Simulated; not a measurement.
# The 2H-VSe2 bilayer (2H stacking) between two gates, part 2 of 3

Aim: screening and gap of the neutral 2H-VSe2 bilayer (2H stacking) between oppositely charged gates.

Plane-wave DFT, PBEsol-D3(BJ), built-in PAW.

So far. Step 2 (Relaxation): The lattice constant a goes from 3.330 to 3.226 Å.

## 3. Gated layer, displacement field 0

The slab is cut off from its images along the normal. Two sheets of opposite charge stand for the gates, so the stack stays neutral in a displacement field; barriers ahead of the sheets keep electrons from leaking to them. The uncharged case sets the zero.

The cell differs from the one that the last finished run ended in (c 51.184 → 49.303 Å).

The input, input.yaml:

```yaml
crystal:
  lattice:
    - [3.2263891689, 0.0, 0.0]
    - [-1.6131945845, 2.7941349828, 0.0]
    - [0.0, 0.0, 49.3033179836]
  atoms:
    - { symbol: Se, position: [0.3333333333, 0.6666666667, 0.4066663426], spin: -0.02 }
    - { symbol: V, position: [0.0, 0.0, 0.4392100172], spin: 0.66 }
    - { symbol: Se, position: [0.3333333333, 0.6666666667, 0.4713108989], spin: -0.02 }
    - { symbol: Se, position: [0.0, 0.0, 0.5286891011], spin: -0.02 }
    - { symbol: V, position: [0.3333333333, 0.6666666667, 0.5607899828], spin: 0.66 }
    - { symbol: Se, position: [0.0, 0.0, 0.5933336574], spin: -0.02 }
  periodic: [true, true, false]
  symmetry: { detect: true }
magnetization:
  spin_polarized: true
kpoints:
  mp_grid: { grid: [24, 24, 1] }
  band_path:
    path: [[0, 0, 0], [0.5, 0, 0], [0.33333333, 0.33333333, 0], [0, 0, 0]]
    npoints: 16
hamiltonian:
  xc: pbesol
  dispersion: d3bj
scf:
  occupations: { method: fermi_dirac, width: 0.05 }
  convergence: { dr2_threshold: 1.0e-10 }
output:
  forces: true
  eigenvalues: true
  dos: { projected: true, e_range: [-3, 3], de: 0.01 }
  write_potential: true
  write_density: true
  volumetric_format: npy
  elf: true
external_charges:
  - { charge: 0, barrier: 10, axis: 3, height: 31.753, sigma: 0.25 }
  - { charge: 0, barrier: 10, axis: 3, height: 17.55, sigma: 0.25 }
```

Run with:

```bash
> dft run input.yaml --threads 4 --pin off --max-ram 12288MiB --backend cpu --events-out ev --progress --plain --runs-dir out
```

Numbers of over 12 decimals in the logs are rounded to 6 here.

Output:

```text
[...]
Crystal: 6 atoms, lattice volume = 444.468 Å³
Basis set: ecut = 420 eV, 8841 PW (Γ), exchange–correlation on 48×48×720 points (8 copies of the dense FFT grid, shifted against one another)
Bands: 55, of which v1, the nominal top of the filled ones, is band 45 counted from 1 (44 counted from 0)
Symmetry: 6 space group operations
k-points: 61 of 576 (time reversal used)
[...]
Starting moments: Σ|m| = 1.4 μB on 6 of 6 sites
[...]
SCF iter   1: F=—  HF=-27471.916019 eV  |F-HF|=—  |Δ(HF+E_count)|=         —  Δρ=1.55e-2 (↑1.55e-2 ↓9.39e-3)  dr2=3.70e0  dr2_m=2.18e-1  M=0.515 μB ∫|m|=0.585 μB  β_m=0.30  ethr=3.10e-3  ⟨swp⟩=18.1  Hψ=45381  notcnv=0
[...]
SCF iter  21: F=-27473.698600 eV  HF=-27473.698600 eV  |F-HF|=6.18e-11  |Δ(HF+E_count)|=  1.09e-11  Δρ=4.01e-8 (↑4.01e-8 ↓3.62e-8)  dr2=4.43e-11  dr2_m=3.09e-14  M=1.563 μB ∫|m|=1.835 μB  ethr=1.00e-12  ⟨swp⟩=22.7  Hψ=54733  notcnv=0
SCF 1 converged in 21 iterations: F = -27473.698600 eV  dr2 = 4.43e-11
[...]
NSCF: frozen V_eff on 49 k-points
SCF converged after 21 iterations
Magnetization: 1.5634 μB (45.7817 up, 44.2183 down)
Absolute magnetization: 1.8294 μB (∫|ρ↑−ρ↓|, with the PAW one-centre terms)
[...]
Per-site moments (μB) at R_I (Å): [(-0.019385, 1.014139), (0.661565, 1.008285), (-0.023548, 1.008285), (-0.023548, 1.008285), (0.661566, 1.008285), (-0.019384, 1.014139)]
Free energy (F): -27473.698600 eV
[...]
Internal energy: -27473.676556 eV  (E = F + TS)
E sigma→0 (E₀):  -27473.687578 eV
Entropy (-TS):   -0.022044 eV (-3.674 meV/atom)
Fermi energy:    -5.199326 eV
[...]
--- Forces (eV/Å), atoms and charges each counted from 1 ---
  atom   1  Se    -0.00000000    -0.00000000     0.12066923
  atom   2  V      0.00000000     0.00000000     0.00731787
  atom   3  Se    -0.00000000    -0.00000000     0.00759833
  atom   4  Se     0.00000000     0.00000000    -0.00760366
  atom   5  V     -0.00000000    -0.00000000    -0.00731734
  atom   6  Se     0.00000000     0.00000000    -0.12079557
  external charge   1     0.00000000     0.00000000     0.13287137
  external charge   2     0.00000000     0.00000000    -0.13274038
  max |Σ_I F_I| component, the external charges' with the atoms': 1.43e-7 eV/Å
--- Band table (eV; the first three rows and the last of 122) ---
  k-point 0 ↑: bands = [... 41 lower, -5.8565, -5.8156, -5.8156, -5.3779, -4.6180, -2.3239, -2.3239, -2.1865, ... 6 higher]
  k-point 1 ↑: bands = [... 41 lower, -5.8501, -5.8329, -5.8103, -5.3780, -4.6501, -2.4092, -2.3371, -2.2952, ... 6 higher]
  k-point 2 ↑: bands = [... 41 lower, -5.9481, -5.8929, -5.7574, -5.3834, -4.7565, -2.6047, -2.5656, -2.5369, ... 6 higher]
  k-point 60 ↓: bands = [... 41 lower, -8.0633, -6.5722, -6.5722, -4.5168, -4.3849, -3.3296, -3.3296, -3.0633, ... 6 higher]
```

Wall time 4.1 min (4 threads of Arm Neoverse V1, shared host); peak memory 3.1 GiB.

In the SCF lines HF is the Harris–Foulkes energy and dr2 the Hartree energy of the density residual, in eV; the loop may stop once dr2 is under the threshold and the program's other checks hold. Hψ counts applications of the Hamiltonian.

Numbers from this step:

| Item | Value |
| --- | --- |
| energy at zero smearing | -27473.6876 eV |
| site moments | -0.01938, 0.6616, -0.02355, -0.02355, 0.6616, -0.01938 μB |
| potential beyond the upper barrier and gate, less the barrier, from the Fermi level | 5.199 eV |

Running mean over a fixed 2.6 Å (it still follows the layers) of the planar mean; beyond a gate it holds the 10 eV model barrier. Table of electron's electrostatic potential energy less the Fermi level by z:

```csv
z (Å),electron's electrostatic potential energy less the Fermi level (eV)
4,15.2
6,15.2
8,15.2
10,15.2
12,15.2
14,15.2
16,15.1
18,7.75
20,-3.18
22,-6.69
24,-0.982
26,-3.35
28,-6.65
30,-0.245
32,11.1
34,15.2
36,15.2
38,15.2
40,15.2
42,15.2
44,15.2
```

The density of states has structure finer than the step of the table below, so its rows give means over 0.1 eV, whole bins alone (the curve runs from -3 to 1.99 eV). Peaks (eV: height): total -1.60: 7.99, -1.53: 10.1, -1.45: 10.1, -1.38: 12.8, -1.12: 9.56, 1.50: 9.47, 1.65: 14.6; up -1.60: 6.19, -1.53: 7.95, -1.39: 7.23, -0.41: 6.06, 1.32: 6.47, 1.50: 9.47, 1.65: 14.6; down -1.47: 4.46, -1.38: 6.89, -1.12: 6.03, -1.03: 4.92, -0.85: 4.12, 0.26: 4.80, 0.52: 4.40.

Density of states against energy, zero at the Fermi level; means over each step; values in states/eV a cell:

```csv
energy (eV),total,up,down
-2.9,3.88,2.15,1.74
-2.8,4.38,2.26,2.11
-2.7,4.34,2.22,2.12
-2.6,4.29,2.18,2.10
-2.5,4.87,2.52,2.35
-2.4,4.20,2.04,2.15
-2.3,4.02,2.20,1.82
-2.2,4.44,2.50,1.94
-2.1,4.58,2.42,2.16
-2.0,4.31,2.00,2.30
-1.9,4.05,1.79,2.26
-1.8,3.60,1.74,1.87
-1.7,3.49,1.81,1.68
-1.6,5.59,3.77,1.82
-1.5,8.37,5.55,2.82
-1.4,10.1,6.13,3.99
-1.3,10.0,4.74,5.28
-1.2,7.89,3.44,4.45
-1.1,7.90,3.29,4.61
-1.0,6.80,2.61,4.18
-0.9,5.73,2.48,3.25
-0.8,4.79,1.92,2.87
-0.7,4.11,1.72,2.39
-0.6,4.38,2.71,1.67
-0.5,4.46,3.07,1.39
-0.4,5.90,4.62,1.28
-0.3,3.67,3.60,0.0669
-0.2,3.46,2.99,0.471
-0.1,2.41,1.71,0.706
0.0,2.64,1.17,1.46
0.1,2.73,0.621,2.11
0.2,3.54,0.207,3.34
0.3,3.98,0.169,3.81
0.4,2.82,0.167,2.65
0.5,2.73,0.183,2.55
0.6,1.29,0.0470,1.24
0.7,0.747,0,0.747
0.8,0.382,0,0.382
0.9,0.172,0,0.172
1.0,0.252,0.0912,0.161
1.1,1.04,0.870,0.167
1.2,2.73,2.72,0.0167
1.3,5.39,5.39,0
1.4,2.93,2.93,0
1.5,5.77,5.77,0
1.6,4.59,4.59,0
1.7,5.77,5.44,0.324
1.8,4.11,2.95,1.16
1.9,4.85,2.49,2.36
```

Projected DOS per atom over height of the atomic layer and energy from the Fermi level. Layers: Se V Se Se V Se from below.

Values in states/eV, 22 rows by 6 columns, each cell a mean:
```
0.36 1.94 0.32 0.32 1.94 0.36
0.35 1.78 0.29 0.29 1.78 0.35
0.20 1.81 0.20 0.20 1.81 0.20
0.11 1.23 0.14 0.14 1.23 0.11
0.01 0.13 0.03 0.03 0.13 0.01
0.01 0.25 0.03 0.03 0.25 0.01
0.08 0.90 0.10 0.10 0.90 0.08
0.13 1.50 0.16 0.16 1.50 0.13
0.11 1.05 0.14 0.14 1.05 0.11
0.17 1.17 0.15 0.15 1.17 0.17
0.41 1.62 0.38 0.38 1.62 0.41
0.68 0.90 0.54 0.54 0.90 0.68
0.95 0.88 0.74 0.74 0.88 0.95
1.19 1.27 1.17 1.17 1.27 1.19
1.63 1.58 1.57 1.57 1.58 1.63
1.07 1.32 1.12 1.12 1.32 1.07
0.53 0.71 0.54 0.54 0.71 0.53
0.62 0.86 0.63 0.63 0.86 0.62
0.64 0.82 0.66 0.66 0.82 0.64
0.83 0.66 0.72 0.72 0.66 0.83
0.84 0.58 0.71 0.71 0.58 0.84
0.82 0.47 0.65 0.65 0.47 0.82
```
Columns: height of the atomic layer (Å) from 20.1 to 29.3 (not evenly spaced); rows upwards: energy from the Fermi level (eV) from -2.98 to 1.97.

Projected DOS per atom, spin up over height of the atomic layer and energy from the Fermi level. Layers: Se V Se Se V Se from below.

Ten even steps from '0' (0.00 states/eV) to '9' (1.81 states/eV), each cell a mean:
```
141141
191191
191191
060060
000000
000000
000000
000000
010010
050050
171171
131131
121121
222222
443344
354453
121121
121121
121121
221122
211112
211112
```
Columns: height of the atomic layer (Å) from 20.1 to 29.3 (not evenly spaced); rows upwards: energy from the Fermi level (eV) from -2.98 to 1.97.

Projected DOS per atom, spin down over height of the atomic layer and energy from the Fermi level. Layers: Se V Se Se V Se from below.

Ten even steps from '_' (0.00 states/eV) to '@' (1.44 states/eV), each cell a mean:
```
__##____##__
____________
____________
____________
____________
__..____..__
__++____++__
__@@____@@__
__==____==__
__..____..__
............
::..::::..::
==--------==
==++++++++==
++==++++==++
::::::::::::
..::....::..
::::::::::::
::::::::::::
--..::::..--
--..::::..--
::........::
```
Columns: height of the atomic layer (Å) from 20.1 to 29.3 (not evenly spaced); rows upwards: energy from the Fermi level (eV) from -2.98 to 1.97.

Deep bands are left out, so band numbers here count from the lowest band kept and differ from the log's. Electronic bands along the path, in eV, zero at the Fermi level; # counts the bands kept:

```csv
point,up #11,up #12,up #13,up #14,down #11,down #12,down #13,down #14
Γ,-0.62,-0.62,-0.18,0.58,-0.33,-0.33,0.52,1.17
halfway,-1.08,-0.91,-0.52,-0.45,-0.83,-0.75,0.13,0.23
M,-0.78,-0.69,-0.63,-0.48,-0.63,-0.41,-0.23,-0.03
halfway,-1.54,-1.40,-0.20,-0.05,-1.40,-1.29,0.38,0.55
K,-1.52,-1.52,0.04,0.17,-1.37,-1.37,0.68,0.81
halfway,-0.96,-0.80,-0.41,-0.41,-0.90,-0.70,0.23,0.27
Γ,-0.62,-0.62,-0.18,0.58,-0.33,-0.33,0.52,1.17
```

Force by atom:

```csv
atom,x (eV/Å),y (eV/Å),z (eV/Å),size
Se1,0.000,0.000,0.121,0.121
V2,0.000,0.000,0.007,0.007
Se3,0.000,0.000,0.008,0.008
Se4,0.000,0.000,-0.008,0.008
V5,0.000,0.000,-0.007,0.007
Se6,0.000,0.000,-0.121,0.121
```

Spin density in the ca plane at fractional y = 0.667, with atoms of Se and V within 0.2 Å of it.

Values in e/Å³, 5 rows by 16 columns, each cell a mean:
```
 0.00  0.00  0.00  0.00  0.00  0.00  0.00  0.00  0.03  0.03  0.00  0.00  0.00 -0.01  0.01  0.01
 0.00  0.00  0.00  0.00  0.00  0.00  0.00  0.00  0.02  0.02  0.00  0.00  0.00  0.00  0.02  0.02
 0.00  0.00  0.00  0.00  0.00  0.00  0.00  0.00  0.00  0.00  0.00  0.00  0.00  0.01  0.18  0.18
 0.00  0.00  0.00  0.00  0.00  0.00  0.00  0.00  0.00 -0.01  0.00  0.00  0.00  0.02  0.30  0.30
 0.00  0.00  0.00  0.00  0.00  0.00  0.00 -0.01  0.01  0.01 -0.01  0.00  0.00  0.00  0.05  0.05
```
Columns run along c (16.0 Å, from fractional 0.26 to 0.59 of the cell), rows up along a (3.2 Å). Atoms in or near the plane, at fractional coordinates: Se at (0.41, 0.33), Se at (0.47, 0.33), V at (0.56, 0.33).

Valence density in the ca plane at fractional y = 0.667, with atoms of Se and V within 0.2 Å of it. It is the smooth field of the valence electrons, not physical close to the nuclei.

Ten steps, logarithmic in the rise over the least value, from '0' (0 e/Å³) to '9' (27 e/Å³), each cell a mean:
```
00000000000000000001111121111100001122211111
00000000000000000001111121111100001122211111
00000000000000000012221111122211000112111111
00000000000000000124542111235532100011134542
00000000000000000248973111259962100001157863
00000000000000000258973211259963100001157863
00000000000000000135642111236642100011135642
00000000000000000012221111122211000112112211
```
Columns run along c (16.0 Å, from fractional 0.26 to 0.59 of the cell), rows up along a (3.2 Å). Atoms in or near the plane, at fractional coordinates: Se at (0.41, 0.33), Se at (0.47, 0.33), V at (0.56, 0.33).

Electrostatic potential energy in the ca plane at fractional y = 0.667, with atoms of Se and V within 0.2 Å of it. With pseudopotentials it is smooth inside the atoms' cores, unlike the true potential.

Ten even steps from '0' (-32 eV) to '9' (10 eV), each cell a mean:
```
99999999999998777776666434566667776534566666
99999999999998777776666434566677776533566666
99999999999998777765455555554456776655554455
99999999999998777632224666522225677666520014
99999999999998777423432566314423677776400001
99999999999998777424432566324423677776400001
99999999999998777522213566522224677766510003
99999999999998777654345555553356776655554345
```
Columns run along c (16.0 Å, from fractional 0.26 to 0.59 of the cell; values clipped at the 3rd and 97th percentile), rows up along a (3.2 Å). Atoms in or near the plane, at fractional coordinates: Se at (0.41, 0.33), Se at (0.47, 0.33), V at (0.56, 0.33).

There is no gap.

## 4. Gated layer, displacement field 1.81 V/nm

Edit input.yaml of step 3 so:

```diff
@@ -30,3 +30,2 @@
   eigenvalues: true
-  dos: { projected: true, e_range: [-3, 3], de: 0.01 }
   write_potential: true
@@ -34,5 +33,6 @@
   volumetric_format: npy
-  elf: true
 external_charges:
   - { charge: 0, barrier: 10, axis: 3, height: 31.753, sigma: 0.25 }
+  - { charge: -0.009015, axis: 3, height: 33.253, sigma: 0.33 }
   - { charge: 0, barrier: 10, axis: 3, height: 17.55, sigma: 0.25 }
+  - { charge: 0.009015, axis: 3, height: 16.05, sigma: 0.33 }
```

Output:

```text
[...]
Crystal: 6 atoms, lattice volume = 444.468 Å³
Basis set: ecut = 420 eV, 8841 PW (Γ), exchange–correlation on 48×48×720 points (8 copies of the dense FFT grid, shifted against one another)
Bands: 55, of which v1, the nominal top of the filled ones, is band 45 counted from 1 (44 counted from 0)
Symmetry: 6 space group operations
k-points: 61 of 576 (time reversal used)
[...]
Starting moments: Σ|m| = 1.4 μB on 6 of 6 sites
[...]
SCF iter   1: F=—  HF=-27471.923929 eV  |F-HF|=—  |Δ(HF+E_count)|=         —  Δρ=1.55e-2 (↑1.55e-2 ↓9.41e-3)  dr2=3.71e0  dr2_m=2.20e-1  M=0.513 μB ∫|m|=0.579 μB  β_m=0.30  ethr=3.10e-3  ⟨swp⟩=18.7  Hψ=46300  notcnv=0
[...]
SCF iter  20: F=-27473.694058 eV  HF=-27473.694058 eV  |F-HF|=5.20e-10  |Δ(HF+E_count)|=  8.19e-10  Δρ=2.20e-8 (↑2.20e-8 ↓2.08e-8)  dr2=2.39e-11  dr2_m=2.57e-13  M=1.563 μB ∫|m|=1.834 μB  ethr=1.00e-12  ⟨swp⟩=23.7  Hψ=60099  notcnv=0
SCF 1 converged in 20 iterations: F = -27473.694058 eV  dr2 = 2.39e-11
[...]
SCF converged after 20 iterations
Magnetization: 1.5631 μB (45.7816 up, 44.2184 down)
Absolute magnetization: 1.8290 μB (∫|ρ↑−ρ↓|, with the PAW one-centre terms)
[...]
Per-site moments (μB) at R_I (Å): [(-0.019664, 1.014139), (0.657963, 1.008285), (-0.023118, 1.008285), (-0.023962, 1.008285), (0.664850, 1.008285), (-0.019065, 1.014139)]
Free energy (F): -27473.694058 eV
[...]
Internal energy: -27473.672003 eV  (E = F + TS)
E sigma→0 (E₀):  -27473.683031 eV
Entropy (-TS):   -0.022055 eV (-3.676 meV/atom)
Fermi energy:    -5.200241 eV
[...]
--- Forces (eV/Å), atoms and charges each counted from 1 ---
  atom   1  Se     0.00000000    -0.00000000     0.12732939
  atom   2  V      0.00000000     0.00000000     0.01336434
  atom   3  Se    -0.00000000    -0.00000000    -0.00040227
  atom   4  Se     0.00000000     0.00000000    -0.01565752
  atom   5  V     -0.00000000    -0.00000000    -0.00095236
  atom   6  Se     0.00000000     0.00000000    -0.11304051
  external charge   1     0.00000000     0.00000000     0.12760710
  external charge   2     0.00000000     0.00000000    -0.00081687
  external charge   3     0.00000000     0.00000000    -0.13824614
  external charge   4     0.00000000     0.00000000     0.00081411
  max |Σ_I F_I| component, the external charges' with the atoms': 7.36e-7 eV/Å
--- Band table (eV; the first three rows and the last of 122) ---
  k-point 0 ↑: bands = [... 41 lower, -5.8578, -5.8160, -5.8160, -5.3785, -4.6188, -2.3248, -2.3248, -2.1886, ... 6 higher]
  k-point 1 ↑: bands = [... 41 lower, -5.8506, -5.8347, -5.8103, -5.3785, -4.6510, -2.4102, -2.3380, -2.2976, ... 6 higher]
  k-point 2 ↑: bands = [... 41 lower, -5.9485, -5.8941, -5.7583, -5.3838, -4.7573, -2.6066, -2.5685, -2.5351, ... 6 higher]
  k-point 60 ↓: bands = [... 41 lower, -8.0575, -6.5855, -6.5606, -4.5180, -4.3856, -3.3372, -3.3240, -3.0644, ... 6 higher]
```

Run time: 3.9 min. Hardware: 4 threads; peak memory 3.1 GiB; 15 min of CPU time.

This step gave:

```yaml
energy_at_zero_smearing: -27473.6830 eV
site_moments: -0.01966, 0.6580, -0.02312, -0.02396, 0.6649, -0.01907 μB
potential_beyond_the_upper_barrier_and_gate_less_the_barrier_from_the_fermi_level: 5.738 eV
```

Deep bands are left out, so band numbers here count from the lowest band kept and differ from the log's. The electronic bands at the labelled points (eV, zero at the Fermi level; # counts the bands kept):

```csv
point,up #11,up #12,up #13,up #14,down #11,down #12,down #13,down #14
Γ,-0.62,-0.62,-0.18,0.58,-0.33,-0.33,0.52,1.17
halfway,-1.08,-0.91,-0.52,-0.45,-0.83,-0.75,0.13,0.23
M,-0.78,-0.69,-0.63,-0.48,-0.63,-0.41,-0.23,-0.03
halfway,-1.54,-1.40,-0.20,-0.05,-1.40,-1.29,0.38,0.55
K,-1.53,-1.51,0.04,0.17,-1.39,-1.36,0.68,0.81
halfway,-0.96,-0.80,-0.41,-0.40,-0.90,-0.70,0.23,0.27
Γ,-0.62,-0.62,-0.18,0.58,-0.33,-0.33,0.52,1.17
```

Force by atom:

```csv
atom,x (eV/Å),y (eV/Å),z (eV/Å),size
Se1,0.000,0.000,0.127,0.127
V2,0.000,0.000,0.013,0.013
Se3,0.000,0.000,0.000,0.000
Se4,0.000,0.000,-0.016,0.016
V5,0.000,0.000,-0.001,0.001
Se6,0.000,0.000,-0.113,0.113
```

There is no gap.

Of the bands kept, 4 cross the Fermi level on this path, both spins counted.

## 5. Gated layer, displacement field -1.81 V/nm

Edit input.yaml of step 4 so:

```diff
@@ -35,4 +35,4 @@
   - { charge: 0, barrier: 10, axis: 3, height: 31.753, sigma: 0.25 }
-  - { charge: -0.009015, axis: 3, height: 33.253, sigma: 0.33 }
+  - { charge: 0.009015, axis: 3, height: 33.253, sigma: 0.33 }
   - { charge: 0, barrier: 10, axis: 3, height: 17.55, sigma: 0.25 }
-  - { charge: 0.009015, axis: 3, height: 16.05, sigma: 0.33 }
+  - { charge: -0.009015, axis: 3, height: 16.05, sigma: 0.33 }
```

Output:

```text
[...]
Crystal: 6 atoms, lattice volume = 444.468 Å³
Basis set: ecut = 420 eV, 8841 PW (Γ), exchange–correlation on 48×48×720 points (8 copies of the dense FFT grid, shifted against one another)
Bands: 55, of which v1, the nominal top of the filled ones, is band 45 counted from 1 (44 counted from 0)
Symmetry: 6 space group operations
k-points: 61 of 576 (time reversal used)
[...]
k-point 0 ↑: bands = [... 41 lower, -5.8578, -5.8161, -5.8161, -5.3785, -4.6188, -2.3249, -2.3249, -2.1887, ... 6 higher]
  k-point 1 ↑: bands = [... 41 lower, -5.8506, -5.8348, -5.8104, -5.3785, -4.6510, -2.4103, -2.3381, -2.2977, ... 6 higher]
  k-point 2 ↑: bands = [... 41 lower, -5.9486, -5.8942, -5.7583, -5.3839, -4.7573, -2.6066, -2.5685, -2.5351, ... 6 higher]
  k-point 60 ↓: bands = [... 41 lower, -8.0575, -6.5855, -6.5606, -4.5181, -4.3857, -3.3372, -3.3241, -3.0644, ... 6 higher]
[key lines of the parts left out:]
SCF converged after 20 iterations
Magnetization: 1.5631 μB (45.7816 up, 44.2184 down)
Free energy (F): -27473.694055 eV
Fermi energy:    -5.200290 eV
```

Wall time 3.8 min (4 threads); peak memory 3.1 GiB.

Deep bands are left out, so band numbers here count from the lowest band kept and differ from the log's. The electronic bands at the labelled points (eV, zero at the Fermi level; # counts the bands kept):

(Unchanged from step 4.)

There is no gap.

Of the bands kept, 4 cross the Fermi level on this path, both spins counted.

(Continued in part 3 of 3.)

[Logs are printed without paths, hosts, clocks, repeated set-up lines and the standing remarks that a program may print on its own settings, such as how far it seeks lower states.]

[Hosts, paths, dates, database ids (printed as entryN), source tags and the programs' standing remarks are cut or masked in the printed files.]

[Maps of the electrostatic potential energy from the program leave out the sawtooth potential of an applied field or a dipole correction, so their vacuum need not be flat; planar profiles and work functions include it.]

[The density of states shown here was stored with 400 of the rows of the run's finer table, so its peaks can read low, often by over a quarter, or be missed, and its means over a window can be off by a tenth or more.]
